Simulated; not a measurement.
Computed results, one entry a study.

(AlN)2(ZnO)2 [0001] superlattice, started as wurtzite: from the cell to its phonons. The structure is trigonal, space group P3m1 (No. 156). Conventional cell: a = 3.271 Å, b = 3.271 Å, c = 8.827 Å, α = 90.00°, β = 90.00°, γ = 120.00°. Nearest to Al lie 4 O at 1.84 to 1.89 Å and 1 N at 1.93 Å. Nearest to Al lie 4 N at 1.93 to 1.99 Å and 1 O at 2.27 Å. N has 4 Al at 1.93 Å and 1 Zn at 2.35 Å nearest. Nearest to N lie 4 Zn at 1.89 to 2.00 Å and 1 Al at 1.99 Å. Nearest to O lie 1 Al at 1.84 Å and 3 Zn at 2.01 Å. Nearest to O lie 4 Al at 1.89 to 2.27 Å. Farther neighbours and most contacts between anions are not listed. The calculation used DFT LDA, scalar-relativistic, plane waves, PAW, with cutoff 420 eV, 9×9×4 k-mesh, fixed occupations in one of its runs. The space group after relaxation (within 0.01 Å) is P3m1 and the volume per atom is 10.2 Å³. The gap on the k-mesh is 0.690 eV and the highest optical mode at the zone centre (no LO-TO term) is 701 cm⁻¹. The top of the zone-centre spectrum with the field is 788 cm⁻¹, the lowest optical zone-centre mode is 107 cm⁻¹ and the mean high-frequency dielectric constant is 4.94. The mean static dielectric constant is 14.1, the largest Born charge (third of the trace) is 2.97 e and the imaginary modes at Γ (the only wavevector solved) are none. It took 4 runs, 10 min in all on 8 threads of Intel Xeon 6975P-C (Granite Rapids), shared host (the runs of this entry). The structure is stable against zone-centre distortions, since no mode there is imaginary; runs at other wavevectors are not part of this account. Without the field, the optical modes at Γ span 107 to 701 cm⁻¹. The structure was built from a prototype and need not be the compound's stable phase. The program's warnings: field response mesh resolution. With the field response the log warns that the k mesh is coarse for the force constants too, so the frequencies may not be converged. The starting cell was built on a prototype and not taken from a measurement, so the phase need not exist. With the macroscopic field of the longitudinal modes the top of the zone-centre spectrum lies at 788 cm⁻¹, against 701 cm⁻¹ without it. Averaged over orientations, the strongest Raman line at 532 nm and 300 K is at 310 cm⁻¹, among the modes without the field; their longitudinal partners can be Raman active too. The tensors are the static, non-resonant ones, while 532 nm light (2.33 eV) lies above the computed gap. These are harmonic frequencies at zero temperature: anharmonic shifts, linewidths and thermal expansion are left out.

[Hosts, paths, dates, database ids (printed as entryN), source tags and the programs' standing remarks are cut or masked in the printed files.]
